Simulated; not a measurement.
**CO on Ti(0001): change of the work function**

Wanted: Δφ(θ) for CO/Ti(0001), starting from the bridge site.

Calculated with an electronic-structure code; plane-wave DFT, PBE, built-in PAW.

### Step 1. The structure

The cell holds 4 atoms: 4 Ti. Its edges and angles: a = 2.950 Å, b = 2.950 Å, c = 25.027 Å, α = 90.0°, β = 90.0°, γ = 60.0°. Vacuum lies along c.

### Step 2. The clean slab

The bare slab comes first, as the zero from which every change is counted. The two lowest layers are held at bulk places and the upper ones relax. The dipole correction removes the false field that a one-sided slab makes across the periodic vacuum, so each face gets a flat vacuum level of its own.

Contents of input.yaml:

```yaml
crystal:
  lattice:
    - [2.95, 0.0, 0.0]
    - [1.475, 2.5547749412, 0.0]
    - [0.0, 0.0, 25.0269]
  atoms:
    - { symbol: Ti, position: [0.6666666667, 0.6666666667, 0.3596130564] }
    - { symbol: Ti, position: [0.0, 0.0, 0.4532043521] }
    - { symbol: Ti, position: [0.6666666667, 0.6666666667, 0.5467956479] }
    - { symbol: Ti, position: [0.0, 0.0, 0.6403869436] }
kpoints:
  mp_grid: { grid: [12, 12, 1] }
hamiltonian:
  xc: pbe
scf:
  occupations: { method: fermi_dirac, width: 0.1 }
  convergence: { dr2_threshold: 1.0e-08 }
efield:
  axis: 3
  dipole_correction: true
  ramp_position: 0.97
  ramp_width: 0.06
relax:
  f_tol: 0.02
  max_steps: 60
  constraints: [{ sites: [0, 1] }]
output:
  write_potential: true
  write_density: true
  volumetric_format: npy
```

Run with:

```
> dft run input.yaml --threads 4 --pin off --max-ram 12288MiB --backend cpu --events-out ev --progress --plain --runs-dir out
```

Numbers of over 12 decimals in the logs are rounded to 6 here.

What it wrote:

```text
Engine: dft, aarch64-unknown-linux-gnu
Pseudopotentials: kind: paw
Pseudopotential: Ti, paw, valence charge 12, recommended cutoff 420 eV (normal), Ti.paw
Functional definition: PBE
  parameter kappa = 0.804
  parameter beta = 0.066725
  exchange = pbe_x(kappa = kappa, mu = beta*pi^2/3)
  correlation = pbe_c(beta = beta)
Crystal: 4 atoms, lattice volume = 188.617 Å³
Basis set: ecut = 420 eV, 3611 PW (Γ), exchange–correlation on 40×40×360 points (8 copies of the dense FFT grid, shifted against one another)
Bands: 29, of which v1, the nominal top of the filled ones, is band 24 counted from 1 (23 counted from 0)
Symmetry: 6 space group operations
k-points: 19 of 144 (time reversal used)
Non-local potential: Ti, projectors of the file, l = 0: 3, l = 1: 2, l = 2: 3, l = 3: 1
PAW form: soft (Blöchl's): semilocal exchange-correlation on the pseudo side does not see the compensation charge
PAW one-centre angular grid: Ti, 590 points (default); XC on 64 Gauss nodes
Initial density: superposition of atomic densities (neutral atoms: chi_scale 0, normalization atom), corrected by the library's trained network
Initial wavefunctions: pseudopotential atomic-orbital guess
Functional: x = pbe(κ = 0.804, μ = 0.219515), c = pbe(β = 0.066725)
SCF iter   1: F=—  HF=-9996.827743 eV  |F-HF|=—  |Δ(HF+E_count)|=         —  Δρ=6.22e-3  dr2=3.89e-1  ethr=1.77e-3  p=0.000 e·Å  D=5.72e-14 V/Å  ΔV_dip=-0.00 eV  dr2_dipole=9.47e-6  V_vac-E_F(+/−)=4.09/4.09 eV  ⟨swp⟩=7.0  Hψ=5629  notcnv=0
efield: sawtooth ramp at fractional position 0.9700 (set: `efield.ramp_position`, or a place that a band, a saddle search or an elastic batch's reference lends), width 0.0600; the density the first Hamiltonian is built on has a dipole p = 0.000 e·Å; the dipole correction subtracts the counter field D = 5.72e-14 V/Å, which shifts the + side's vacuum level by -0.00 eV against the − side's; the planar-averaged density in the ramp window peaks in size at 3.0e-5 e/Å³
automatic band count: the SCF goes on with 34 bands, as 29 were too few: the levels above may hold too much charge
preconditioner: auto → LDOS  [metal: Δε(μ)=0.033 eV  Ē_g=2.762 eV  σ=0.100 eV  W_gap=0.08  n_scr=16 (ndim 8)  ℏωp=10.8 eV  f_vac=0.550  D(μ)=8.41/eV (n_scr^D=88)  β→1.0]
SCF iter   2: F=—  HF=-9996.820566 eV  |F-HF|=—  |Δ(HF+E_count)|=   7.18e-3  Δρ=2.07e-3  dr2=1.66e-2  ethr=8.11e-4  p=-0.000 e·Å  D=-3.83e-5 V/Å  ΔV_dip=0.00 eV  dr2_dipole=2.48e-6  V_vac-E_F(+/−)=4.36/4.36 eV  ⟨swp⟩=1.9  Hψ=850  notcnv=0
SCF iter   3: F=—  HF=-9996.820324 eV  |F-HF|=—  |Δ(HF+E_count)|=   2.43e-4  Δρ=7.15e-4  dr2=2.59e-3  ethr=3.45e-5  p=-0.000 e·Å  D=-4.47e-5 V/Å  ΔV_dip=0.00 eV  dr2_dipole=9.85e-8  V_vac-E_F(+/−)=4.36/4.36 eV  ⟨swp⟩=2.1  Hψ=828  notcnv=0
SCF iter   4: F=—  HF=-9996.820197 eV  |F-HF|=—  |Δ(HF+E_count)|=   1.27e-4  Δρ=1.83e-4  dr2=7.43e-5  ethr=5.40e-6  p=-0.000 e·Å  D=-7.22e-6 V/Å  ΔV_dip=0.00 eV  dr2_dipole=6.13e-7  V_vac-E_F(+/−)=4.39/4.39 eV  ⟨swp⟩=2.0  Hψ=788  notcnv=0
SCF iter   5: F=—  HF=-9996.820294 eV  |F-HF|=—  |Δ(HF+E_count)|=   9.74e-5  Δρ=1.05e-4  dr2=4.27e-5  ethr=1.55e-7  p=-0.000 e·Å  D=-6.02e-6 V/Å  ΔV_dip=0.00 eV  dr2_dipole=2.14e-9  V_vac-E_F(+/−)=4.40/4.40 eV  ⟨swp⟩=3.4  Hψ=1271  notcnv=0
SCF iter   6: F=—  HF=-9996.820299 eV  |F-HF|=—  |Δ(HF+E_count)|=   5.17e-6  Δρ=3.45e-5  dr2=6.91e-6  ethr=8.90e-8  p=0.000 e·Å  D=5.34e-6 V/Å  ΔV_dip=-0.00 eV  dr2_dipole=4.49e-12  V_vac-E_F(+/−)=4.41/4.41 eV  ⟨swp⟩=2.2  Hψ=859  notcnv=0
SCF iter   7: F=—  HF=-9996.820326 eV  |F-HF|=—  |Δ(HF+E_count)|=   2.63e-5  Δρ=9.73e-6  dr2=2.31e-7  ethr=1.44e-8  p=0.000 e·Å  D=4.34e-6 V/Å  ΔV_dip=-0.00 eV  dr2_dipole=2.61e-10  V_vac-E_F(+/−)=4.41/4.41 eV  ⟨swp⟩=1.5  Hψ=670  notcnv=0
SCF iter   8: F=—  HF=-9996.820326 eV  |F-HF|=—  |Δ(HF+E_count)|=   3.11e-7  Δρ=4.96e-6  dr2=7.05e-8  ethr=4.82e-10  p=0.000 e·Å  D=3.41e-6 V/Å  ΔV_dip=-0.00 eV  dr2_dipole=1.15e-11  V_vac-E_F(+/−)=4.41/4.41 eV  ⟨swp⟩=3.0  Hψ=1249  notcnv=0
SCF iter   9: F=-9996.820326 eV  HF=-9996.820326 eV  |F-HF|=4.66e-9  |Δ(HF+E_count)|=   1.10e-8  Δρ=1.31e-6  dr2=3.16e-9  ethr=2.08e-11  p=0.000 e·Å  D=1.86e-6 V/Å  ΔV_dip=-0.00 eV  dr2_dipole=2.64e-11  V_vac-E_F(+/−)=4.41/4.41 eV  ⟨swp⟩=7.9  Hψ=4145  notcnv=0
SCF 1 converged in 9 iterations: F = -9996.820326 eV  dr2 = 3.16e-9
  greatest PAW one-centre occupation: 0.999 electrons in one spin orbital (limit 2), on the Ti atom at site 2 (counted from 0), in its partial waves of l = 0
relax step   1: F+E_penalty+E_count = -9996.82032589 eV  Δ(F+E_penalty+E_count) = +0.000e0 eV  max|allowed force component| = 6.136e-1 eV/Å  Δτ_max = 0.0000 Å  (9 SCF iters, accepted)
Bands: 34, of which v1, the nominal top of the filled ones, is band 24 counted from 1 (23 counted from 0)
Initial density: handed on by an earlier stage of this run
Initial wavefunctions: those handed on with the density
SCF iter   1: F=—  HF=-9997.020719 eV  |F-HF|=—  |Δ(HF+E_count)|=         —  Δρ=1.54e-2  dr2=3.23e0  ethr=3.10e-3  p=0.000 e·Å  D=6.90e-7 V/Å  ΔV_dip=-0.00 eV  dr2_dipole=2.03e-1  V_vac-E_F(+/−)=4.45/4.45 eV  ⟨swp⟩=4.8  Hψ=1854  notcnv=0
efield: sawtooth ramp at fractional position 0.9700 (set: `efield.ramp_position`, or a place that a band, a saddle search or an elastic batch's reference lends), width 0.0600; the density the first Hamiltonian is built on has a dipole p = 0.000 e·Å; the dipole correction subtracts the counter field D = 6.90e-7 V/Å, which shifts the + side's vacuum level by -0.00 eV against the − side's; the planar-averaged density in the ramp window peaks in size at 8.7e-6 e/Å³
preconditioner: auto → LDOS  [metal: Δε(μ)=0.006 eV  Ē_g=2.864 eV  σ=0.100 eV  W_gap=0.02  n_scr=16 (ndim 8)  ℏωp=10.8 eV  f_vac=0.560  D(μ)=7.32/eV (n_scr^D=62)  β→1.0]
SCF iter   2: F=—  HF=-9996.896701 eV  |F-HF|=—  |Δ(HF+E_count)|=   1.24e-1  Δρ=7.26e-3  dr2=5.18e-1  ethr=3.10e-3  p=0.018 e·Å  D=1.74e-2 V/Å  ΔV_dip=-0.44 eV  dr2_dipole=8.81e-2  V_vac-E_F(+/−)=4.00/4.43 eV  ⟨swp⟩=2.1  Hψ=1128  notcnv=0
SCF iter   3: F=—  HF=-9996.864918 eV  |F-HF|=—  |Δ(HF+E_count)|=   3.18e-2  Δρ=2.42e-3  dr2=6.44e-2  ethr=1.08e-3  p=0.007 e·Å  D=6.93e-3 V/Å  ΔV_dip=-0.17 eV  dr2_dipole=1.04e-2  V_vac-E_F(+/−)=4.26/4.43 eV  ⟨swp⟩=2.1  Hψ=988  notcnv=0
SCF iter   4: F=—  HF=-9996.859779 eV  |F-HF|=—  |Δ(HF+E_count)|=   5.14e-3  Δρ=9.85e-4  dr2=8.07e-3  ethr=1.34e-4  p=0.007 e·Å  D=6.69e-3 V/Å  ΔV_dip=-0.17 eV  dr2_dipole=2.47e-3  V_vac-E_F(+/−)=4.26/4.43 eV  ⟨swp⟩=2.1  Hψ=974  notcnv=0
SCF iter   5: F=—  HF=-9996.859571 eV  |F-HF|=—  |Δ(HF+E_count)|=   2.08e-4  Δρ=1.72e-4  dr2=9.56e-5  ethr=1.68e-5  p=0.006 e·Å  D=5.68e-3 V/Å  ΔV_dip=-0.14 eV  dr2_dipole=1.68e-5  V_vac-E_F(+/−)=4.29/4.43 eV  ⟨swp⟩=1.9  Hψ=759  notcnv=0
SCF iter   6: F=—  HF=-9996.859598 eV  |F-HF|=—  |Δ(HF+E_count)|=   2.75e-5  Δρ=9.00e-5  dr2=6.59e-5  ethr=1.99e-7  p=0.005 e·Å  D=5.13e-3 V/Å  ΔV_dip=-0.13 eV  dr2_dipole=5.10e-6  V_vac-E_F(+/−)=4.30/4.43 eV  ⟨swp⟩=2.3  Hψ=888  notcnv=0
SCF iter   7: F=—  HF=-9996.859606 eV  |F-HF|=—  |Δ(HF+E_count)|=   8.13e-6  Δρ=5.04e-5  dr2=8.15e-6  ethr=1.37e-7  p=0.005 e·Å  D=4.68e-3 V/Å  ΔV_dip=-0.12 eV  dr2_dipole=1.85e-6  V_vac-E_F(+/−)=4.31/4.43 eV  ⟨swp⟩=1.7  Hψ=678  notcnv=0
SCF iter   8: F=—  HF=-9996.859637 eV  |F-HF|=—  |Δ(HF+E_count)|=   3.11e-5  Δρ=1.65e-5  dr2=1.25e-6  ethr=1.70e-8  p=0.005 e·Å  D=4.37e-3 V/Å  ΔV_dip=-0.11 eV  dr2_dipole=3.61e-8  V_vac-E_F(+/−)=4.32/4.43 eV  ⟨swp⟩=2.5  Hψ=1020  notcnv=0
SCF iter   9: F=—  HF=-9996.859637 eV  |F-HF|=—  |Δ(HF+E_count)|=   1.30e-7  Δρ=6.35e-6  dr2=1.45e-7  ethr=2.60e-9  p=0.004 e·Å  D=4.27e-3 V/Å  ΔV_dip=-0.11 eV  dr2_dipole=6.59e-9  V_vac-E_F(+/−)=4.32/4.43 eV  ⟨swp⟩=2.1  Hψ=814  notcnv=0
SCF iter  10: F=—  HF=-9996.859637 eV  |F-HF|=—  |Δ(HF+E_count)|=   2.23e-8  Δρ=1.77e-6  dr2=1.75e-8  ethr=3.01e-10  p=0.004 e·Å  D=4.25e-3 V/Å  ΔV_dip=-0.11 eV  dr2_dipole=1.63e-9  V_vac-E_F(+/−)=4.32/4.43 eV  ⟨swp⟩=2.6  Hψ=940  notcnv=0
SCF iter  11: F=-9996.859637 eV  HF=-9996.859637 eV  |F-HF|=8.57e-10  |Δ(HF+E_count)|=   7.38e-9  Δρ=6.03e-7  dr2=2.44e-9  ethr=2.08e-11  p=0.004 e·Å  D=4.24e-3 V/Å  ΔV_dip=-0.11 eV  dr2_dipole=4.98e-10  V_vac-E_F(+/−)=4.32/4.43 eV  ⟨swp⟩=9.3  Hψ=3722  notcnv=0
SCF 2 converged in 11 iterations: F = -9996.859637 eV  dr2 = 2.44e-9
  greatest PAW one-centre occupation: 0.999 electrons in one spin orbital (limit 2), on the Ti atom at site 1 (counted from 0), in its partial waves of l = 0
relax step   2: F+E_penalty+E_count = -9996.85963747 eV  Δ(F+E_penalty+E_count) = -3.931e-2 eV  max|allowed force component| = 4.318e-1 eV/Å  Δτ_max = 0.1956 Å  (11 SCF iters, accepted)
iter 1 solved again at ethr=1.59e-3 eV; its pass at ethr=3.10e-3 eV (dr2=7.66e-1 eV) is discarded
SCF iter   1: F=—  HF=-9996.908496 eV  |F-HF|=—  |Δ(HF+E_count)|=         —  Δρ=7.69e-3  dr2=8.62e-1  ethr=1.59e-3  p=0.004 e·Å  D=4.24e-3 V/Å  ΔV_dip=-0.11 eV  dr2_dipole=4.10e-2  V_vac-E_F(+/−)=4.31/4.42 eV  ⟨swp⟩=1.0  Hψ=2302  notcnv=0
efield: sawtooth ramp at fractional position 0.9700 (set: `efield.ramp_position`, or a place that a band, a saddle search or an elastic batch's reference lends), width 0.0600; the density the first Hamiltonian is built on has a dipole p = 0.004 e·Å; the dipole correction subtracts the counter field D = 4.24e-3 V/Å, which shifts the + side's vacuum level by -0.11 eV against the − side's; the planar-averaged density in the ramp window peaks in size at 7.3e-6 e/Å³
preconditioner: auto → LDOS  [metal: Δε(μ)=0.012 eV  Ē_g=2.791 eV  σ=0.100 eV  W_gap=0.03  n_scr=16 (ndim 8)  ℏωp=10.8 eV  f_vac=0.555  D(μ)=7.84/eV (n_scr^D=74)  β→1.0]
SCF iter   2: F=—  HF=-9996.881424 eV  |F-HF|=—  |Δ(HF+E_count)|=   2.71e-2  Δρ=3.90e-3  dr2=1.36e-1  ethr=1.59e-3  p=-0.001 e·Å  D=-1.03e-3 V/Å  ΔV_dip=0.03 eV  dr2_dipole=2.98e-5  V_vac-E_F(+/−)=4.46/4.44 eV  ⟨swp⟩=2.1  Hψ=803  notcnv=0
SCF iter   3: F=—  HF=-9996.876836 eV  |F-HF|=—  |Δ(HF+E_count)|=   4.59e-3  Δρ=1.02e-3  dr2=7.96e-3  ethr=2.84e-4  p=0.001 e·Å  D=1.33e-3 V/Å  ΔV_dip=-0.03 eV  dr2_dipole=4.47e-4  V_vac-E_F(+/−)=4.39/4.43 eV  ⟨swp⟩=2.0  Hψ=893  notcnv=0
SCF iter   4: F=—  HF=-9996.876294 eV  |F-HF|=—  |Δ(HF+E_count)|=   5.42e-4  Δρ=2.15e-4  dr2=1.88e-4  ethr=1.66e-5  p=0.001 e·Å  D=1.32e-3 V/Å  ΔV_dip=-0.03 eV  dr2_dipole=4.33e-5  V_vac-E_F(+/−)=4.39/4.43 eV  ⟨swp⟩=2.0  Hψ=779  notcnv=0
SCF iter   5: F=—  HF=-9996.876314 eV  |F-HF|=—  |Δ(HF+E_count)|=   2.03e-5  Δρ=8.59e-5  dr2=4.19e-5  ethr=3.92e-7  p=0.002 e·Å  D=1.54e-3 V/Å  ΔV_dip=-0.04 eV  dr2_dipole=6.00e-6  V_vac-E_F(+/−)=4.39/4.42 eV  ⟨swp⟩=2.3  Hψ=962  notcnv=0
SCF iter   6: F=—  HF=-9996.876353 eV  |F-HF|=—  |Δ(HF+E_count)|=   3.85e-5  Δρ=3.19e-5  dr2=6.27e-6  ethr=8.73e-8  p=0.002 e·Å  D=1.75e-3 V/Å  ΔV_dip=-0.04 eV  dr2_dipole=2.46e-7  V_vac-E_F(+/−)=4.38/4.42 eV  ⟨swp⟩=2.0  Hψ=789  notcnv=0
SCF iter   7: F=—  HF=-9996.876383 eV  |F-HF|=—  |Δ(HF+E_count)|=   3.04e-5  Δρ=1.32e-5  dr2=9.85e-7  ethr=1.31e-8  p=0.002 e·Å  D=1.88e-3 V/Å  ΔV_dip=-0.05 eV  dr2_dipole=1.33e-7  V_vac-E_F(+/−)=4.38/4.42 eV  ⟨swp⟩=2.1  Hψ=797  notcnv=0
SCF iter   8: F=—  HF=-9996.876384 eV  |F-HF|=—  |Δ(HF+E_count)|=   1.86e-7  Δρ=5.15e-6  dr2=2.26e-7  ethr=2.05e-9  p=0.002 e·Å  D=1.96e-3 V/Å  ΔV_dip=-0.05 eV  dr2_dipole=1.79e-8  V_vac-E_F(+/−)=4.37/4.42 eV  ⟨swp⟩=2.1  Hψ=829  notcnv=0
SCF iter   9: F=-9996.876384 eV  HF=-9996.876384 eV  |F-HF|=5.95e-9  |Δ(HF+E_count)|=   1.34e-8  Δρ=1.63e-6  dr2=7.68e-9  ethr=2.08e-11  p=0.002 e·Å  D=1.99e-3 V/Å  ΔV_dip=-0.05 eV  dr2_dipole=3.83e-10  V_vac-E_F(+/−)=4.37/4.42 eV  ⟨swp⟩=8.6  Hψ=4536  notcnv=0
SCF 3 converged in 9 iterations: F = -9996.876384 eV  dr2 = 7.68e-9
relax step   3: F+E_penalty+E_count = -9996.87638356 eV  Δ(F+E_penalty+E_count) = -1.675e-2 eV  max|allowed force component| = 1.190e-2 eV/Å  Δτ_max = 0.0899 Å  (9 SCF iters, accepted)
NSCF: frozen V_eff on 19 k-points
the band table was solved once a step of the walk had ended and its energy, with any forces and stress, was formed, with the checks that follow a solve (2893 applications of the Hamiltonian). They found nothing against the state; the energy, forces and stress were not computed again (output.eigenvalues in the input reference)
WARN: The input density's exchange-correlation potential varies sharply where the density is thin. Do not read a vacuum level from v_tot or v_xc, or from such a field of the output density. On a cell that repeats whose density bears no net charge and no dipole along the vacuum's axis use v_es (v_loc + v_h of the components); under efield.dipole_correction with no amplitude use v_es + v_field, which holds any external [...]
SCF converged after 9 iterations
Free energy (F): -9996.876384 eV
Harris-Foulkes:  -9996.876384 eV  (|F-HF|=5.95e-9)
Internal energy: -9996.623465 eV  (E = F + TS)
E sigma→0 (E₀):  -9996.749924 eV
Entropy (-TS):   -0.252919 eV (-63.230 meV/atom)
Fermi energy:    2.290332 eV
Dipole field:    D = 0.002018 V/Å  (p = 0.002104 e·Å, saw-weighted, corrected)
Work function:   Φ+ = 4.3729 eV   Φ− = 4.4234 eV
Levels:          The Fermi level and band energies are counted from a zero that moves with the ramp; work functions are not
--- Per-component energies (eV) ---
  E_band       = -1160.708086
  E_kinetic    = 1085.706683
  E_local      = -50168.131695  (includes V_loc(G=0)·N_el)
  E_nonlocal   = 34.277157
  E_hartree    = 24527.751569
  E_xc         = -386.964372
  E_vxc        = -483.802244  (∫ρ·V_xc dr)
  E_paw        = -4190.770097  (= ΣΔE_a)
  E_vpaw       = -684.249600  (= ΣTr[D̂ρ^β])
  E_aug_tail   = 0.000492  (compensation charges beyond the density's cutoff)
  E_efield     = 0.000002  (sawtooth field / dipole correction)
  E_vefield    = 0.000915  (∫n·V_field dr)
  E_ewald      = 19101.506797
  E_smearing   = -0.252919  (= −TS)
  E_closure    = -0.000000  (closes the sum)
  Σ components = -9996.876384   (vs F -9996.876384, Δ=0.00e0)
--- Forces (eV/Å), atoms counted from 1 ---
  atom   1  Ti     0.00000000     0.00000000     0.60717096
  atom   2  Ti     0.00000000    -0.00000000    -0.58698495
  atom   3  Ti     0.00000000     0.00000000    -0.00824482
  atom   4  Ti    -0.00000000    -0.00000000    -0.01190260
  max |Σ_I F_I| component: 3.86e-5 eV/Å
--- Band table (eV; the first three rows and the last of 19) ---
  k-point 0: bands = [... 20 lower, 2.0512, 2.2819, 2.7160, 2.7943, 2.9364, 2.9364, 3.0094, 3.0094, ... 6 higher]
  k-point 1: bands = [... 20 lower, 1.9894, 2.2496, 2.5399, 2.6448, 2.8456, 2.9373, 3.0405, 3.0898, ... 6 higher]
  k-point 2: bands = [... 20 lower, 1.7486, 2.0197, 2.1514, 2.4575, 2.5617, 2.7274, 3.0024, 3.2370, ... 6 higher]
  k-point 18: bands = [... 20 lower, 1.1279, 1.5089, 1.5929, 2.2386, 2.2466, 2.3803, 2.4174, 2.5706, ... 6 higher]
--- Relaxed structure (3 steps of the walk, 3 accepted, 0 SCFs on fresh bases) ---
  F+E_penalty+E_count = -9996.87638356 eV   max|allowed force component| = 1.190e-2 eV/Å
  atoms:
    - { symbol: Ti, position: [0.666667, 0.666667, 0.3596130564] }
    - { symbol: Ti, position: [0.0, 0.0, 0.4532043521] }
    - { symbol: Ti, position: [0.666667, 0.666667, 0.549513] }
    - { symbol: Ti, position: [0, 0, 0.636167] }
```

Elapsed: 10 s, on 4 threads of Arm Neoverse V1, shared host; peak memory 0.51 GiB.

Step by step:

```csv
step,energy less that of the first step (eV),largest force component (eV/Å)
1,0.0000,0.6136
2,-0.0393,0.4318
3,-0.0561,0.0119
```

Forces are held to the 6 operations that the run works with; a distortion that breaks them can't arise in this run.

The atoms that moved most (Å):

```csv
atom,dx,dy,dz,length
Ti4,0.000,0.000,-0.106,0.106
Ti3,0.000,0.000,0.068,0.068
```

The relaxed structure:

```cif
data_structure
_symmetry_space_group_name_H-M 'P 1'
_symmetry_Int_Tables_number 1
_cell_length_a 2.9500
_cell_length_b 2.9500
_cell_length_c 25.0269
_cell_angle_alpha 90.000
_cell_angle_beta 90.000
_cell_angle_gamma 60.000
_cell_volume 188.62
loop_
_atom_site_label
_atom_site_type_symbol
_atom_site_fract_x
_atom_site_fract_y
_atom_site_fract_z
_atom_site_occupancy
Ti1 Ti 0.66667 0.66667 0.35961 1
Ti2 Ti 0.00000 0.00000 0.45320 1
Ti3 Ti 0.66667 0.66667 0.54951 1
Ti4 Ti 0.00000 0.00000 0.63617 1
```

Numbers from this step:

* energy at zero smearing: -9996.7499 eV
* work function, upper face: 4.373 eV
* work function, lower face: 4.423 eV
* dipole along the normal: 0.002104 e·Å
* step between the vacuum levels: -0.05051 eV

Running mean over 2.342 Å of the planar mean; the ramp of the sawtooth is left out. Table of electron's electrostatic potential energy less the Fermi level by z:

```csv
z (Å),electron's electrostatic potential energy less the Fermi level (eV)
3.5,4.42
4.0,4.42
4.5,4.42
5.0,4.40
5.5,4.36
6.0,4.24
6.5,3.89
7.0,2.89
7.5,0.393
8.0,-3.13
8.5,-5.88
9.0,-6.74
9.5,-6.71
10.0,-6.59
10.5,-6.56
11.0,-6.58
11.5,-6.56
12.0,-6.38
12.5,-6.24
13.0,-6.32
13.5,-6.57
14.0,-6.94
14.5,-7.53
15.0,-7.68
15.5,-7.32
16.0,-6.81
16.5,-5.57
17.0,-2.61
17.5,0.849
18.0,3.07
18.5,3.92
19.0,4.22
19.5,4.32
20.0,4.36
20.5,4.37
21.0,4.37
21.5,4.37
```

The relaxation took 3 steps and lowered the energy by 0.056 eV; the largest force on the free atoms ends at 0.012 eV/Å.

The work function of the upper face is 4.37 eV.

[end of part 1 of 6]

[Logs are printed without paths, hosts, clocks, repeated set-up lines and the standing remarks that a program may print on its own settings, such as how far it seeks lower states.]

[Hosts, paths, dates, database ids (printed as entryN), source tags and the programs' standing remarks are cut or masked in the printed files.]

[Maps of the electrostatic potential energy from the program leave out the sawtooth potential of an applied field or a dipole correction, so their vacuum need not be flat; planar profiles and work functions include it.]
